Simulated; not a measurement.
**What other settings do to the phonons of CdAgCl3 (model cell, started as cubic perovskite with Cd in the octahedra)**

Which inputs matter for the phonons of CdAgCl3 (model cell, started as cubic perovskite with Cd in the octahedra), and which break the run?

Calculated with an electronic-structure code; DFT PBEsol, scalar-relativistic, plane waves, PAW.

Most raw output is cut from this account.

The structure was built from a prototype and need not be the compound's stable phase.

**1. The structure**

The structure is cubic, space group Pm-3m (No. 221). The conventional cell has a = 5.059 Å, b = 5.059 Å, c = 5.059 Å, α = 90.00°, β = 90.00°, γ = 90.00°. Nearest to Ag lie 12 Cl at 3.58 Å. Nearest to Cd lie 6 Cl at 2.53 Å. Cl has 2 Cd at 2.53 Å nearest. Farther neighbours and most contacts between anions are not listed.

**2. Zone-centre response**

The cell comes from relaxations at this level that are not shown. The zone centre comes first: it holds the modes that light can see, as far as symmetry allows. The response to a homogeneous field gives the Born charges and the dielectric tensor.

File input.yaml:

```yaml
crystal:
  lattice:
    - [5.0585249677, 0.0, 0.0]
    - [0.0, 5.0585249677, 0.0]
    - [0.0, 0.0, 5.0585249677]
  atoms:
    - { symbol: Ag, position: [0.0, 0.0, 0.0] }
    - { symbol: Cd, position: [0.5, 0.5, 0.5] }
    - { symbol: Cl, position: [0.5, 0.5, 0.0] }
    - { symbol: Cl, position: [0.5, 0.0, 0.5] }
    - { symbol: Cl, position: [0.0, 0.5, 0.5] }
kpoints:
  mp_grid: { grid: [6, 6, 6] }
hamiltonian:
  xc: pbesol
scf:
  occupations: { method: fixed }
output:
  eigenvalues: true
phonons:
  method: dfpt
  dielectric: true
  rigid_motions: translations
```

Run with:

```sh
$ dft run input.yaml --threads 8 --pin off --max-ram 14336MiB --backend cpu --events-out ev --progress --plain --runs-dir out
```

The job ended after 32 s (8 threads of Arm Neoverse V2, shared host; peak memory 1.7 GiB).

Numbers from this step:

| Property | Result |
| --- | --- |
| gap on the k-mesh | 1.121 eV |
| volume per atom | 25.89 Å³ |
| sum-rule residual before enforcement | 1.45e-4 eV/Å² |
| miss of the charge sum rule | 0.003760 e |
| estimated error of the dielectric tensor | 0.01141 |
| estimated error of the Born charges | 0.02276 e |
| point group | m-3m |
| highest optical mode at the zone centre (no LO-TO term) | 292.7 cm⁻¹ |
| lowest optical zone-centre mode | -94.62 cm⁻¹ |
| mean high-frequency dielectric constant | 4.130 |
| largest Born charge (third of the trace) | 2.587 e |
| top of the zone-centre spectrum with the field | 316.5 cm⁻¹ |

Without the LO-TO term. Patterns of degenerate modes are one choice out of their space. The modes at Γ (shares of kinetic energy by element, %) (negative means imaginary):

```tsv
mode	frequency (cm⁻¹)	symmetry	Ag %	Cd %	Cl %
1	-94.6	T1u	46	0	54
2	-94.6	T1u	46	0	54
3	-94.6	T1u	46	0	54
4	-86.8	T2u	0	0	100
5	-86.8	T2u	0	0	100
6	-86.8	T2u	0	0	100
7	0.0	acoustic	33	34	33
8	0.0	acoustic	33	34	33
9	0.0	acoustic	33	34	33
10	51.1	T1u	21	52	27
11	51.1	T1u	21	52	27
12	51.1	T1u	21	52	27
13	292.7	T1u	0	14	86
14	292.7	T1u	0	14	86
15	292.7	T1u	0	14	86
```

Displacements in mode 1 (-94.6 cm⁻¹), the largest set to 1:
```
Ag1  0.00  0.18  0.76
Cd2  0.00  0.00 -0.02
Cl3  0.00 -0.23 -0.25
Cl4  0.00 -0.06 -1.00
Cl5  0.00 -0.23 -1.00
```

Displacements in mode 5 (-86.8 cm⁻¹), the largest set to 1:
```
Ag1  0.00  0.00  0.00
Cd2  0.00  0.00  0.00
Cl3 -0.21  1.00  0.00
Cl4  0.21  0.00 -0.63
Cl5  0.00 -1.00  0.63
```

Before it was imposed, the acoustic sum rule was missed by 1.5e-4 eV/Å² and the charge sum rule by 0.0038 e. Small misses are needed for a sound result but don't prove that mesh and cutoff are converged. The lowest optical mode is imaginary, 94.6i cm⁻¹, so the energy falls along it.

**3. Phonons on a q mesh**

Stability and thermal properties need the whole zone. Linear response on a 2×2×2 q mesh gives force constants as far as a supercell of that size would, and the tensors from the zone-centre run are typed in so that the long-range dipole term is interpolated apart.

input.yaml, the sections that differ from step 2:

```yaml
phonons:
  method: dfpt
  qmesh: [2, 2, 2]
  temperatures: { t_max: 1000, t_step: 50 }
  qpath:
    path:
      - [[0.0, 0.0, 0.0], [0.0, 0.5, 0.0], [0.5, 0.5, 0.0], [0.0, 0.0, 0.0], [0.5, 0.5, 0.5], [0.0, 0.5, 0.0]]
      - [[0.5, 0.5, 0.5], [0.5, 0.5, 0.0]]
    npoints: 10
  non_analytic_term:
    high_frequency_dielectric_tensor: [[4.1296, 0.0, 0.0], [0.0, 4.1296, 0.0], [0.0, 0.0, 4.1296]]
    born_effective_charges:
      - { species: Ag, tensor: [[1.745, 0.0, 0.0], [0.0, 1.745, 0.0], [0.0, 0.0, 1.745]] }
      - { species: Cd, tensor: [[2.5865, 0.0, 0.0], [0.0, 2.5865, 0.0], [0.0, 0.0, 2.5865]] }
      - { species: Cl, tensor: [[-1.1142, 0.0, 0.0], [0.0, -1.1142, 0.0], [0.0, 0.0, -2.1031]] }
      - { species: Cl, tensor: [[-1.1142, 0.0, 0.0], [0.0, -2.1031, 0.0], [0.0, 0.0, -1.1142]] }
      - { species: Cl, tensor: [[-2.1031, 0.0, 0.0], [0.0, -1.1142, 0.0], [0.0, 0.0, -1.1142]] }
    source: "zone-centre run at this cell"
# crystal, kpoints, hamiltonian, scf, output: as in step 2
```

Run time: 69 s. Hardware: 8 threads; peak memory 1.2 GiB; 8.7 min of CPU time.

This step gave:

* sum-rule residual before enforcement: 4.51e-5 eV/Å²
* lowest frequency on the path: -126.1 cm⁻¹
* highest frequency on the path or at a solved wavevector: 336.0 cm⁻¹
* lowest mode on the q mesh (acoustic modes at Γ apart): -126.1 cm⁻¹

Frequencies (cm⁻¹) solved at each irreducible wavevector; negative means imaginary. Frequencies by wavevector, by row:

```tsv
q in reciprocal lattice units	star	mode 1	mode 2	mode 3	mode 4	mode 13	mode 14	mode 15
0 0 0	1	-94.6	-94.6	-94.6	-86.8	292.7	292.7	292.7
0 0 -0.5	3	-86.8	-86.8	-81.8	-79.9	288.5	292.5	292.5
0 -0.5 -0.5	3	-125.8	-89.4	-89.4	-68	198.8	292.8	315.5
-0.5 -0.5 -0.5	1	-126.1	-126.1	-126.1	-79.2	198.1	198.1	336
```

Symmetry leaves 4 wavevectors to solve. The lowest mode among them, the acoustic zeros apart, lies at q = (-0.5, -0.5, -0.5) and is imaginary, 126.1i cm⁻¹, so the energy falls along it.

**4. Test: a smaller cell**

The change under test: a smaller cell. A smaller cell should stiffen most modes. Against the base run the input also has its own field response in place of the typed tensors and a cap on SCF iterations.

File input.yaml:

```yaml
crystal:
  lattice:
    - [4.8055987193, 0.0, 0.0]
    - [0.0, 4.8055987193, 0.0]
    - [0.0, 0.0, 4.8055987193]
  atoms:
    - { symbol: Ag, position: [0.0, 0.0, 0.0] }
    - { symbol: Cd, position: [0.5, 0.5, 0.5] }
    - { symbol: Cl, position: [0.5, 0.5, 0.0] }
    - { symbol: Cl, position: [0.5, 0.0, 0.5] }
    - { symbol: Cl, position: [0.0, 0.5, 0.5] }
kpoints:
  mp_grid: { grid: [6, 6, 6] }
hamiltonian:
  xc: pbesol
scf:
  occupations: { method: fixed }
  max_iter: 90
output:
  eigenvalues: true
phonons:
  method: dfpt
  dielectric: true
  rigid_motions: translations
  qmesh: [2, 2, 2]
  temperatures: { t_max: 1000, t_step: 50 }
  qpath:
    path:
      - [[0.0, 0.0, 0.0], [0.0, 0.5, 0.0], [0.5, 0.5, 0.0], [0.0, 0.0, 0.0], [0.5, 0.5, 0.5], [0.0, 0.5, 0.0]]
      - [[0.5, 0.5, 0.5], [0.5, 0.5, 0.0]]
    npoints: 10
```

Wall time 83 s (8 threads); peak memory 1.6 GiB; 10 min of CPU time.

The run finished. A setting was moved off its sound value on purpose, so it serves as a test and not as the result.

The fault put into the input: a cell 5 % too short on each side.

**5. Results**

| Quantity | Value |
| --- | --- |
| highest optical mode at the zone centre (no LO-TO term), base | 293 cm⁻¹ |
| lowest optical zone-centre mode, base | -94.6 cm⁻¹ |

With a smaller cell the modes on the same q mesh, paired by rank, move by up to 114.5 cm⁻¹, and the result is not to be trusted. The base run itself has imaginary modes: it ran to its end, but the structure is not a minimum. The starting cell was built on a prototype and not taken from a measurement, so the phase need not exist. These are harmonic frequencies at zero temperature: anharmonic shifts, linewidths and thermal expansion are left out.

[Logs are printed without paths, hosts, clocks, repeated set-up lines and the standing remarks that a program may print on its own settings, such as how far it seeks lower states.]

[Hosts, paths, dates, database ids (printed as entryN), source tags and the programs' standing remarks are cut or masked in the printed files.]
